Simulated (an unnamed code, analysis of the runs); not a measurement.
# Scatterers in a linear Co chain, part 5 of 6

Wanted: T(E), conductance and thermopower of the chain with each of a few defects.

unnamed code; DFT RPBE, plane waves, PAW; relaxation of a chain's period (the session's first sound run).

So far, conductance of the junction (G₀): step 5 (the open system, 15 atoms, defect Li placed at the side, bridge site) 1.11; step 7 (transmission, 14 atoms, defect one atom moved sideways, not relaxed) 1.26.

## Step 9: Relaxation of the scattering region, 14 atoms, defect one Co replaced by Zn

This step: DFT RPBE, plane waves, PAW; relaxation of a junction in a chain, ends held (unnamed code).

System of this step: linear Co chain, one Co replaced by Zn. The cell holds 14 atoms: 13 Co and 1 Zn. Cell: a = 7.500 Å, b = 7.500 Å, c = 31.593 Å, α = 90.0°, β = 90.0°, γ = 90.0°. Regions: held atoms, 7 atoms (7 Co); free atoms, 7 atoms (6 Co and 1 Zn). Vacuum lies along a and b. The structure's axis is c.

7 atoms at the defect are free to relax, while 7 stay where the perfect chain has them, so that the ends still repeat as a lead.

input.yaml reads:

```yaml
crystal:
  lattice:
    - [7.5, 0.0, 0.0]
    - [0.0, 7.5, 0.0]
    - [0.0, 0.0, 31.5929639327]
  atoms:
    - { symbol: Co, position: [0.5, 0.5, 0.0], spin: 2.1 }
    - { symbol: Co, position: [0.5, 0.5, 0.071591356], spin: 2.1 }
    - { symbol: Co, position: [0.5, 0.5, 0.143182713], spin: 2.1 }
    - { symbol: Co, position: [0.5, 0.5, 0.214774069], spin: 2.1 }
    - { symbol: Co, position: [0.5, 0.5, 0.286365425], spin: 2.1 }
    - { symbol: Co, position: [0.5, 0.5, 0.357956782], spin: 2.1 }
    - { symbol: Co, position: [0.5, 0.5, 0.429548138], spin: 2.1 }
    - { symbol: Zn, position: [0.5, 0.5, 0.5] }
    - { symbol: Co, position: [0.5, 0.5, 0.570451862], spin: 2.1 }
    - { symbol: Co, position: [0.5, 0.5, 0.642043218], spin: 2.1 }
    - { symbol: Co, position: [0.5, 0.5, 0.713634575], spin: 2.1 }
    - { symbol: Co, position: [0.5, 0.5, 0.785225931], spin: 2.1 }
    - { symbol: Co, position: [0.5, 0.5, 0.856817287], spin: 2.1 }
    - { symbol: Co, position: [0.5, 0.5, 0.928408644], spin: 2.1 }
magnetization:
  spin_polarized: true
kpoints:
  mp_grid: { grid: [1, 1, 2] }
scf:
  occupations: { method: fermi_dirac, width: 0.05 }
hamiltonian:
  xc: rpbe
relax:
  constraints: [{ sites: [0, 1, 2, 3, 11, 12, 13] }]
  f_tol: 0.03
  max_steps: 40
```

Started as:

```sh
$ dft run input.yaml --threads 4 --pin off --max-ram 8192MiB --backend cpu --events-out ev --progress --plain --runs-dir out
```

Numbers of over 12 decimals in the logs are rounded to 6 here.

What it wrote:

```text
[...]
Crystal: 14 atoms, lattice volume = 1777.104 Å³
Basis set: ecut = 420 eV, 34689 PW (Γ), exchange–correlation on 108×108×432 points (8 copies of the dense FFT grid, shifted against one another)
Bands: 157, of which v1, the nominal top of the filled ones, is band 117 counted from 1 (116 counted from 0)
Symmetry: 16 space group operations
[...]
k-points: 2
[...]
Starting moments: Σ|m| = 27.3 μB on 13 of 14 sites
[...]
SCF iter   1: F=—  HF=-69976.073497 eV  |F-HF|=—  |Δ(HF+E_count)|=         —  Δρ=3.06e-2 (↑3.06e-2 ↓9.75e-3)  dr2=2.53e1  dr2_m=3.29e0  M=30.004 μB ∫|m|=30.178 μB  β_m=0.30  ethr=3.10e-3  ⟨swp⟩=8.2  Hψ=2788  notcnv=0  defer=7
[...]
SCF iter  13: F=-69991.494092 eV  HF=-69991.494098 eV  |F-HF|=5.60e-6  |Δ(HF+E_count)|=   4.78e-6  Δρ=2.00e-5 (↑9.15e-6 ↓2.00e-5)  dr2=6.76e-6  dr2_m=2.30e-6  M=29.456 μB ∫|m|=29.888 μB  ethr=2.11e-9  ⟨swp⟩=2.0  Hψ=1970  notcnv=0
SCF 1 converged in 13 iterations: F = -69991.494092 eV  dr2 = 6.76e-6
[...]
relax step   1: F+E_penalty+E_count = -69991.49409233 eV  Δ(F+E_penalty+E_count) = +0.000e0 eV  max|allowed force component| = 2.051e0 eV/Å  Δτ_max = 0.0000 Å  (13 SCF iters, dr2 threshold 2.25e-5 eV, accepted)
[...]
SCF iter   7: F=-69991.751037 eV  HF=-69991.751064 eV  |F-HF|=2.78e-5  |Δ(HF+E_count)|=   6.27e-6  Δρ=3.40e-5 (↑1.51e-5 ↓3.40e-5)  dr2=3.34e-5  dr2_m=3.56e-6  M=29.480 μB ∫|m|=29.912 μB  ethr=2.36e-8  ⟨swp⟩=2.0  Hψ=1912  notcnv=0
SCF 2 converged in 7 iterations: F = -69991.751037 eV  dr2 = 3.34e-5
[...]
relax step   2: F+E_penalty+E_count = -69991.75103658 eV  Δ(F+E_penalty+E_count) = -2.569e-1 eV  max|allowed force component| = 1.230e0 eV/Å  Δτ_max = 0.0868 Å  (7 SCF iters, dr2 threshold 1.00e-4 eV, accepted)
SCF iter   1: F=—  HF=-69991.740650 eV  |F-HF|=—  |Δ(HF+E_count)|=         —  Δρ=4.94e-3 (↑3.49e-3 ↓4.94e-3)  dr2=3.13e-1  dr2_m=2.27e-1  M=29.529 μB ∫|m|=29.953 μB  β_m=0.30  ethr=1.02e-3  ⟨swp⟩=6.2  Hψ=1939  notcnv=0  defer=23
[...]
SCF iter   8: F=-69991.905693 eV  HF=-69991.905711 eV  |F-HF|=1.82e-5  |Δ(HF+E_count)|=   3.11e-6  Δρ=3.05e-5 (↑8.13e-6 ↓3.05e-5)  dr2=2.02e-5  dr2_m=4.50e-6  M=29.511 μB ∫|m|=29.947 μB  ethr=2.06e-8  ⟨swp⟩=2.0  Hψ=1719  notcnv=0
SCF 3 converged in 8 iterations: F = -69991.905693 eV  dr2 = 2.02e-5
relax step   3: F+E_penalty+E_count = -69991.90569303 eV  Δ(F+E_penalty+E_count) = -1.547e-1 eV  max|allowed force component| = 2.674e-1 eV/Å  Δτ_max = 0.1234 Å  (8 SCF iters, dr2 threshold 9.46e-5 eV, accepted)
[...]
relax step   4: F+E_penalty+E_count = -69991.91591199 eV  Δ(F+E_penalty+E_count) = -1.022e-2 eV  max|allowed force component| = 7.982e-2 eV/Å  Δτ_max = 0.0287 Å  (9 SCF iters, dr2 threshold 4.47e-6 eV, accepted)
SCF iter   1: F=—  HF=-69991.916981 eV  |F-HF|=—  |Δ(HF+E_count)|=         —  Δρ=4.56e-4 (↑3.41e-4 ↓4.56e-4)  dr2=2.69e-3  dr2_m=2.04e-3  M=29.565 μB ∫|m|=30.006 μB  β_m=0.65  ethr=2.11e-5  ⟨swp⟩=3.5  Hψ=1109  notcnv=0  defer=70
[...]
SCF iter  11: F=-69991.916930 eV  HF=-69991.916930 eV  |F-HF|=8.66e-8  |Δ(HF+E_count)|=   4.50e-9  Δρ=2.27e-6 (↑4.75e-7 ↓2.27e-6)  dr2=9.74e-8  dr2_m=1.78e-8  M=29.577 μB ∫|m|=30.018 μB  ethr=2.27e-11  ⟨swp⟩=2.0  Hψ=1939  notcnv=0
SCF 5 converged in 11 iterations: F = -69991.916930 eV  dr2 = 9.74e-8
relax step   5: F+E_penalty+E_count = -69991.91693003 eV  Δ(F+E_penalty+E_count) = -1.018e-3 eV  max|allowed force component| = 1.553e-2 eV/Å  Δτ_max = 0.0103 Å  (11 SCF iters, accepted)
SCF converged after 11 iterations
Magnetization: 29.5770 μB (131.2885 up, 101.7115 down)
Absolute magnetization: 30.0184 μB (∫|ρ↑−ρ↓|, with the PAW one-centre terms)
[...]
Per-site moments (μB) at R_I (Å): [(2.114258, 0.932986), (2.105817, 0.932986), (2.112407, 0.932986), (2.079485, 0.904725), (2.045567, 0.904725), (2.085762, 0.873918), (1.979448, 0.873918), (0.010475, 1.014576), (1.979448, 0.873918), (2.085762, 0.873918), (2.045567, 0.904725), (2.079485, 0.904725), (2.112407, 0.932986), (2.105817, 0.932986)]
Free energy (F): -69991.916930 eV
[...]
Internal energy: -69991.774765 eV  (E = F + TS)
E sigma→0 (E₀):  -69991.845848 eV
Entropy (-TS):   -0.142165 eV (-10.155 meV/atom)
Fermi energy:    -2.196612 eV
[...]
--- Forces (eV/Å), atoms counted from 1 ---
  atom   1  Co    -0.00000000    -0.00000000     0.00000000
  atom   2  Co     0.00000000    -0.00000000     0.03271138
  atom   3  Co    -0.00000000     0.00000000    -0.06018098
  atom   4  Co     0.00000000    -0.00000000    -0.35095241
  atom   5  Co    -0.00000000    -0.00000000     0.00451683
  atom   6  Co     0.00000000     0.00000000    -0.01553256
  atom   7  Co    -0.00000000     0.00000000     0.00159792
  atom   8  Zn     0.00000000    -0.00000000     0.00000000
  atom   9  Co    -0.00000000     0.00000000    -0.00159792
  atom  10  Co     0.00000000     0.00000000     0.01553256
  atom  11  Co    -0.00000000    -0.00000000    -0.00451683
  atom  12  Co     0.00000000     0.00000000     0.35095241
  atom  13  Co    -0.00000000     0.00000000     0.06018098
  atom  14  Co     0.00000000     0.00000000    -0.03271138
  max |Σ_I F_I| component: 2.08e-17 eV/Å
--- Relaxed structure (5 steps of the walk, 5 accepted, 0 SCFs on fresh bases) ---
  F+E_penalty+E_count = -69991.91693003 eV   max|allowed force component| = 1.553e-2 eV/Å
  atoms:
    - { symbol: Co, position: [0.5, 0.5, 0.0] }
    - { symbol: Co, position: [0.5, 0.5, 0.071591] }
    - { symbol: Co, position: [0.5, 0.5, 0.143183] }
    - { symbol: Co, position: [0.5, 0.5, 0.214774] }
    - { symbol: Co, position: [0.5, 0.5, 0.284197] }
    - { symbol: Co, position: [0.5, 0.5, 0.355089] }
    - { symbol: Co, position: [0.5, 0.5, 0.422148] }
    - { symbol: Zn, position: [0.5, 0.5, 0.5] }
    - { symbol: Co, position: [0.5, 0.5, 0.577852] }
    - { symbol: Co, position: [0.5, 0.5, 0.644911] }
    - { symbol: Co, position: [0.5, 0.5, 0.715803] }
    - { symbol: Co, position: [0.5, 0.5, 0.785226] }
    - { symbol: Co, position: [0.5, 0.5, 0.856817] }
    - { symbol: Co, position: [0.5, 0.5, 0.928409] }
```

It took 3.2 min on 4 threads of Intel Xeon Platinum 8259CL at 2.50GHz (Skylake/Cascade Lake), shared host; peak memory 4.3 GiB.

The steps of the relaxation:

| step | energy less that of the first step (eV) | largest force component (eV/Å) |
| --- | --- | --- |
| 1 | 0.0000 | 2.0512 |
| 2 | -0.2569 | 1.2303 |
| 3 | -0.4116 | 0.2674 |
| 4 | -0.4218 | 0.0798 |
| 5 | -0.4228 | 0.0155 |

Forces are held to the 16 operations that the run works with; a distortion that breaks them can't arise in this run.

The atoms that moved most (Å):

| atom | dx | dy | dz | length |
| --- | --- | --- | --- | --- |
| Co9 | 0.000 | 0.000 | 0.234 | 0.234 |
| Co7 | 0.000 | 0.000 | -0.234 | 0.234 |
| Co10 | 0.000 | 0.000 | 0.091 | 0.091 |
| Co6 | 0.000 | 0.000 | -0.091 | 0.091 |
| Co11 | 0.000 | 0.000 | 0.069 | 0.069 |
| Co5 | 0.000 | 0.000 | -0.069 | 0.069 |

The relaxed structure:

```cif
data_structure
_symmetry_space_group_name_H-M 'P 1'
_symmetry_Int_Tables_number 1
_cell_length_a 7.5000
_cell_length_b 7.5000
_cell_length_c 31.5930
_cell_angle_alpha 90.000
_cell_angle_beta 90.000
_cell_angle_gamma 90.000
_cell_volume 1777.10
loop_
_atom_site_label
_atom_site_type_symbol
_atom_site_fract_x
_atom_site_fract_y
_atom_site_fract_z
_atom_site_occupancy
Co1 Co 0.50000 0.50000 0.00000 1
Co2 Co 0.50000 0.50000 0.07159 1
Co3 Co 0.50000 0.50000 0.14318 1
Co4 Co 0.50000 0.50000 0.21477 1
Co5 Co 0.50000 0.50000 0.28420 1
Co6 Co 0.50000 0.50000 0.35509 1
Co7 Co 0.50000 0.50000 0.42215 1
Zn8 Zn 0.50000 0.50000 0.50000 1
Co9 Co 0.50000 0.50000 0.57785 1
Co10 Co 0.50000 0.50000 0.64491 1
Co11 Co 0.50000 0.50000 0.71580 1
Co12 Co 0.50000 0.50000 0.78523 1
Co13 Co 0.50000 0.50000 0.85682 1
Co14 Co 0.50000 0.50000 0.92841 1
```

Numbers from this step:

- energy at zero smearing: -69991.8458 eV
- total moment: 29.58 μB
- absolute moment: 30.02 μB

Site moment by atom:

| atom | site moment (μB) |
| --- | --- |
| Co1 | 2.11 |
| Co2 | 2.11 |
| Co3 | 2.11 |
| Co4 | 2.08 |
| Co5 | 2.05 |
| Co6 | 2.09 |
| Co7 | 1.98 |
| Zn8 | 0.01 |
| Co9 | 1.98 |
| Co10 | 2.09 |
| Co11 | 2.05 |
| Co12 | 2.08 |
| Co13 | 2.11 |
| Co14 | 2.11 |

The largest force component on a free atom ends at 0.016 eV/Å, under the limit of 0.03. Zn ends nearest to Co at 2.46 Å and Co at 2.46 Å.

## Step 10: The open system, 14 atoms, defect one Co replaced by Zn

This step: DFT RPBE, plane waves, PAW; transmission of a junction in a chain (unnamed code).

The transmission is computed for this geometry in the same way.

input.yaml reads:

```yaml
crystal:
  lattice:
    - [7.5, 0.0, 0.0]
    - [0.0, 7.5, 0.0]
    - [0.0, 0.0, 31.5929639327]
  atoms:
    - { symbol: Co, position: [0.5, 0.5, 0.0], spin: 2.1 }
    - { symbol: Co, position: [0.5, 0.5, 0.071591356], spin: 2.1 }
    - { symbol: Co, position: [0.5, 0.5, 0.143182713], spin: 2.1 }
    - { symbol: Co, position: [0.5, 0.5, 0.214774069], spin: 2.1 }
    - { symbol: Co, position: [0.5, 0.5, 0.2841969198], spin: 2.05 }
    - { symbol: Co, position: [0.5, 0.5, 0.3550890522], spin: 2.09 }
    - { symbol: Co, position: [0.5, 0.5, 0.4221479419], spin: 1.98 }
    - { symbol: Zn, position: [0.5, 0.5, 0.5] }
    - { symbol: Co, position: [0.5, 0.5, 0.5778520581], spin: 1.98 }
    - { symbol: Co, position: [0.5, 0.5, 0.6449109478], spin: 2.09 }
    - { symbol: Co, position: [0.5, 0.5, 0.7158030802], spin: 2.05 }
    - { symbol: Co, position: [0.5, 0.5, 0.785225931], spin: 2.1 }
    - { symbol: Co, position: [0.5, 0.5, 0.856817287], spin: 2.1 }
    - { symbol: Co, position: [0.5, 0.5, 0.928408644], spin: 2.1 }
magnetization:
  spin_polarized: true
kpoints:
  mp_grid: { grid: [1, 1, 4] }
scf:
  occupations: { method: fermi_dirac, width: 0.05 }
hamiltonian:
  xc: rpbe
output:
  transmission:
    e_range: [-2, 2]
    de: 0.035
    kmesh: [1, 1]
    reduced_basis: true
    leads: [[13, 0]]
  dos: { projected: true, e_range: [-4, 3] }
  write_potential: true
  write_density: true
  volumetric_format: npy
```

What it wrote:

```text
[...]
Crystal: 14 atoms, lattice volume = 1777.104 Å³
Basis set: ecut = 420 eV, 34689 PW (Γ)
Bands: 156, of which v1, the nominal top of the filled ones, is band 117 counted from 1 (116 counted from 0)
Symmetry: 16 space group operations
[...]
k-points: 3 of 4
[...]
Starting moments: Σ|m| = 26.94 μB on 13 of 14 sites
[...]
SCF iter   1: F=—  HF=-69977.417046 eV  |F-HF|=—  |Δ(HF+E_count)|=         —  Δρ=3.22e-2 (↑3.22e-2 ↓9.38e-3)  dr2=2.47e1  dr2_m=4.51e0  M=30.411 μB ∫|m|=30.614 μB  β_m=0.30  ethr=3.10e-3  ⟨swp⟩=8.7  Hψ=4096  notcnv=0  defer=11
[...]
SCF iter  19: F=-69991.951790 eV  HF=-69991.951790 eV  |F-HF|=4.35e-8  |Δ(HF+E_count)|=   1.13e-8  Δρ=1.60e-6 (↑4.27e-7 ↓1.60e-6)  dr2=4.93e-8  dr2_m=8.05e-9  M=29.255 μB ∫|m|=29.830 μB  ethr=1.84e-11  ⟨swp⟩=13.5  Hψ=4905  notcnv=0
SCF 1 converged in 19 iterations: F = -69991.951790 eV  dr2 = 4.93e-8
[...]
transmission: 80 of 480 steps passed
transmission: 120 of 480 steps passed
[...]
transmission: 480 of 480 steps passed
Symmetry: 8 space group operations
[...]
SCF iter   4: F=—  HF=-69991.950267 eV  |F-HF|=—  |Δ(HF+E_count)|=   5.23e-4  Δρ=1.15e-4 (↑5.83e-5 ↓1.15e-4)  dr2=3.99e-4  dr2_m=2.21e-5  M=29.248 μB ∫|m|=29.827 μB  ethr=4.29e-7  ⟨swp⟩=1.0  Hψ=2635  notcnv=0
[...]
SCF converged after 19 iterations
Magnetization: 29.2554 μB (131.1277 up, 101.8723 down)
Absolute magnetization: 29.8308 μB (∫|ρ↑−ρ↓|, with the PAW one-centre terms)
[...]
Per-site moments (μB) at R_I (Å): [(2.105249, 0.932986), (2.096686, 0.932986), (2.104708, 0.932986), (2.072084, 0.904725), (2.040603, 0.904725), (2.081019, 0.873918), (1.974595, 0.873918), (0.00245243, 1.014576), (1.974595, 0.873918), (2.081019, 0.873918), (2.040603, 0.904725), (2.072084, 0.904725), (2.104708, 0.932986), (2.096686, 0.932986)]
Free energy (F): -69991.951790 eV
[...]
Internal energy: -69991.828250 eV  (E = F + TS)
E sigma→0 (E₀):  -69991.890020 eV
Entropy (-TS):   -0.123540 eV (-8.824 meV/atom)
Fermi energy:    -2.186685 eV
[...]
--- Band table (eV; the first three rows and the last of 6) ---
  k-point 0 ↑: bands = [... 113 lower, -3.8604, -3.8604, -3.8593, -3.8429, -3.8336, -3.7213, -3.6706, -3.5872, ... 35 higher]
  k-point 1 ↑: bands = [... 113 lower, -3.8611, -3.8593, -3.8429, -3.8419, -3.8419, -3.7704, -3.6067, -3.5954, ... 35 higher]
  k-point 2 ↑: bands = [... 113 lower, -3.8611, -3.8593, -3.8429, -3.8247, -3.8247, -3.7765, -3.6077, -3.6077, ... 35 higher]
  k-point 2 ↓: bands = [... 113 lower, -1.5304, -1.5271, -1.5097, -1.4555, -1.4382, -1.4359, -1.4238, -1.4070, ... 35 higher]
--- Transmission ---
  basis      : 497 plane waves across, 40 finite elements along
  points     : 1, standing for a mesh of 1 x 1
[...]
filled         : 13.8 meV over the level at which it is neutral
    channels       : 1.000000e0 up, 4.000000e0 down
[...]
junction   : crystal 0 to crystal 0, 0.44 to 29.77 Å
    transmission   : 9.955880e-1 up, 1.204562e0 down
[...]
conductance    : 1.5141e14 S/m² at 300 K (1.5141e14 on every other energy)
[...]
resistance     : 6.6203e-5 Ω µm² beyond half of each lead's own
```

It took 11 min on 4 threads; peak memory 5.9 GiB.

This step gave:

```yaml
energy_at_zero_smearing: -69991.8900 eV
total_moment: 29.26 μB
absolute_moment: 29.83 μB
transmission_at_the_energy_nearest_the_fermi_level_spin_up: 0.9956
transmission_at_the_energy_nearest_the_fermi_level_spin_down: 1.205
step_of_the_lead_s_hamiltonian: 44.2 meV
conductance_of_the_junction: 1.099 G₀
```

Table of transmission by energy, zero at the Fermi level:

| energy (eV) | spin up | spin down |
| --- | --- | --- |
| -2.00 | 0.997 | 0.714 |
| -1.90 | 1.16 | 0.701 |
| -1.82 | 1.20 | 0.693 |
| -1.79 | 1.19 | 0.690 |
| -1.69 | 1.12 | 0.682 |
| -1.58 | 1.08 | 0.676 |
| -1.48 | 1.06 | 0.673 |
| -1.37 | 1.04 | 0.690 |
| -1.23 | 0.986 | 0.698 |
| -1.12 | 1.17 | 0.669 |
| -1.02 | 0.972 | 0.594 |
| -0.92 | 0.965 | 0.950 |
| -0.81 | 0.964 | 0.852 |
| -0.70 | 0.969 | 0.903 |
| -0.60 | 0.978 | 0.928 |
| -0.49 | 0.988 | 0.949 |
| -0.39 | 0.996 | 0.975 |
| -0.28 | 0.999 | 1.01 |
| -0.18 | 1.000 | 1.07 |
| -0.07 | 0.998 | 1.15 |
| -0.01 | 0.996 | 1.20 |
| 0.07 | 0.993 | 1.23 |
| 0.17 | 0.991 | 1.24 |
| 0.28 | 0.989 | 1.23 |
| 0.38 | 0.988 | 1.23 |
| 0.48 | 0.987 | 1.25 |
| 0.59 | 0.987 | 1.28 |
| 0.69 | 0.986 | 1.31 |
| 0.80 | 0.985 | 1.36 |
| 0.91 | 0.983 | 1.41 |
| 1.01 | 0.981 | 1.55 |
| 1.11 | 0.977 | 0.994 |
| 1.22 | 0.972 | 0.990 |
| 1.36 | 0.964 | 0.980 |
| 1.47 | 0.956 | 0.971 |
| 1.57 | 0.947 | 0.960 |
| 1.68 | 0.936 | 0.948 |
| 1.78 | 0.925 | 0.934 |
| 1.89 | 0.914 | 0.918 |
| 1.99 | 1.63 | 0.900 |

The open channels of the lead by energy, zero at the Fermi level:

| energy (eV) | spin up | spin down |
| --- | --- | --- |
| -2.00 | 5 | 1 |
| -1.90 | 5 | 1 |
| -1.79 | 5 | 1 |
| -1.69 | 5 | 1 |
| -1.58 | 5 | 1 |
| -1.48 | 4 | 3 |
| -1.37 | 4 | 3 |
| -1.23 | 3 | 3 |
| -1.12 | 3 | 3 |
| -1.02 | 1 | 3 |
| -0.92 | 1 | 3 |
| -0.81 | 1 | 5 |
| -0.70 | 1 | 5 |
| -0.60 | 1 | 5 |
| -0.49 | 1 | 5 |
| -0.39 | 1 | 5 |
| -0.28 | 1 | 5 |
| -0.18 | 1 | 4 |
| -0.07 | 1 | 4 |
| -0.01 | 1 | 4 |
| 0.07 | 1 | 4 |
| 0.17 | 1 | 4 |
| 0.28 | 1 | 4 |
| 0.38 | 1 | 5 |
| 0.48 | 1 | 5 |
| 0.59 | 1 | 5 |
| 0.69 | 1 | 5 |
| 0.80 | 1 | 5 |
| 0.91 | 1 | 5 |
| 1.01 | 1 | 5 |
| 1.11 | 1 | 1 |
| 1.22 | 1 | 1 |
| 1.36 | 1 | 1 |
| 1.47 | 1 | 1 |
| 1.57 | 1 | 1 |
| 1.68 | 1 | 1 |
| 1.78 | 1 | 1 |
| 1.89 | 1 | 1 |
| 1.99 | 3 | 1 |

Projected DOS an atom over height of the atomic layer and energy from the Fermi level. Layers: Co Co Co Co Co Co Co Zn Co Co Co Co Co Co (hydrogen named only where alone); broadened by a Gaussian of 0.15 eV, since few k-points sample the long cell.

Ten even steps from '0' (0.06 states/eV) to '9' (4.50 states/eV), each cell a mean:
```
00000000000000
23233110113323
77678340438767
65555770775555
22211440441122
21211120211121
12122120212212
45454130314545
87977560657797
44545760675454
55576540456755
77666650566667
89899990999989
65665890985665
33333340433333
32324120214232
56656240426566
76775760675776
44432630362344
22223621263222
00011111111100
00000014100000
```
Columns: height of the atomic layer (Å) from 0 to 29.3 (not evenly spaced); rows upwards: energy from the Fermi level (eV) from -3.98 to 1.47.

The conductance is 1.10 G₀, with 1 spin-up and 4 spin-down channels open in the lead. The lead's Hamiltonian steps by 44.2 meV, which the program calls too much for a lead.

## Step 11: Landauer integrals, 14 atoms

This step: Landauer integrals over the computed T(E), interpolated linearly between its energies (analysis of the runs above).

Numbers from this step:

```
conductance at 300 K, interpolated from T(E) : 1.099 G₀
thermopower at 300 K                         : -1.707 μV/K
Lorenz number over L0                        : 0.9937
spin polarisation of the transmission        : -9.612 %
```

T(E) held rigid; rough near sharp steps of T(E). The conductance at 300 K by shift of the leads' level:

| shift of the leads' level (eV) | conductance at 300 K (G₀) |
| --- | --- |
| -1.65 | 0.893 |
| -1.55 | 0.873 |
| -1.40 | 0.865 |
| -1.30 | 0.865 |
| -1.20 | 0.864 |
| -1.10 | 0.845 |
| -0.95 | 0.740 |
| -0.85 | 0.892 |
| -0.75 | 0.924 |
| -0.65 | 0.945 |
| -0.50 | 0.968 |
| -0.40 | 0.984 |
| -0.30 | 1.00 |
| -0.15 | 1.05 |
| -0.05 | 1.08 |
| 0.05 | 1.11 |
| 0.15 | 1.12 |
| 0.30 | 1.11 |
| 0.40 | 1.11 |
| 0.50 | 1.12 |
| 0.65 | 1.14 |
| 0.75 | 1.16 |
| 0.85 | 1.18 |
| 0.95 | 1.22 |
| 1.10 | 1.04 |
| 1.20 | 0.983 |
| 1.30 | 0.976 |
| 1.40 | 0.969 |
| 1.55 | 0.955 |
| 1.65 | 0.945 |

T(E) held rigid; rough near sharp steps of T(E). The thermopower at 300 K by shift of the leads' level:

| shift of the leads' level (eV) | thermopower at 300 K (μV/K) |
| --- | --- |
| -1.65 | 2.18 |
| -1.55 | 1.05 |
| -1.45 | 0.298 |
| -1.40 | 0.0299 |
| -1.30 | 0.430 |
| -1.20 | -0.946 |
| -1.10 | 6.79 |
| -1.05 | 8.70 |
| -0.95 | -11.2 |
| -0.85 | -4.65 |
| -0.75 | -2.11 |
| -0.65 | -1.34 |
| -0.60 | -1.21 |
| -0.50 | -1.13 |
| -0.40 | -1.30 |
| -0.30 | -1.66 |
| -0.20 | -2.24 |
| -0.15 | -2.47 |
| -0.05 | -2.25 |
| 0.05 | -1.03 |
| 0.15 | 0.0336 |
| 0.20 | 0.231 |
| 0.30 | 0.0941 |
| 0.40 | -0.318 |
| 0.50 | -0.705 |
| 0.60 | -0.943 |
| 0.65 | -1.01 |
| 0.75 | -1.31 |
| 0.85 | -1.85 |
| 0.95 | -1.70 |
| 1.05 | 12.7 |
| 1.10 | 11.3 |
| 1.20 | 1.16 |
| 1.30 | 0.522 |
| 1.40 | 0.604 |
| 1.45 | 0.656 |
| 1.55 | 0.759 |
| 1.65 | 0.860 |

The two levels move by half the bias each and T(E) is held rigid. The current from the zero-bias T(E) by bias:

| bias (V) | current from the zero-bias T(E) (μA) |
| --- | --- |
| 0.000 | 0 |
| 0.100 | 8.51 |
| 0.200 | 17.0 |
| 0.300 | 25.4 |
| 0.400 | 33.7 |
| 0.500 | 42.0 |
| 0.600 | 50.2 |
| 0.700 | 58.4 |
| 0.800 | 66.5 |
| 0.900 | 74.6 |
| 1.000 | 82.7 |
| 1.100 | 90.8 |
| 1.200 | 98.9 |
| 1.300 | 107 |
| 1.400 | 115 |
| 1.500 | 123 |
| 1.600 | 131 |
| 1.700 | 139 |
| 1.800 | 147 |
| 1.900 | 155 |
| 2.000 | 163 |

The thermopower is -1.71 μV/K. The Lorenz ratio is 0.99, where the Wiedemann-Franz law gives 1. Moving the level by up to 0.1 eV either way gives -2.5 to -0.40 μV/K.

[end of part 5 of 6]

[Logs are printed without paths, hosts, clocks, repeated set-up lines and the standing remarks that a program may print on its own settings, such as how far it seeks lower states.]

[Hosts, paths, dates, database ids (printed as entryN), source tags and the programs' standing remarks are cut or masked in the printed files.]
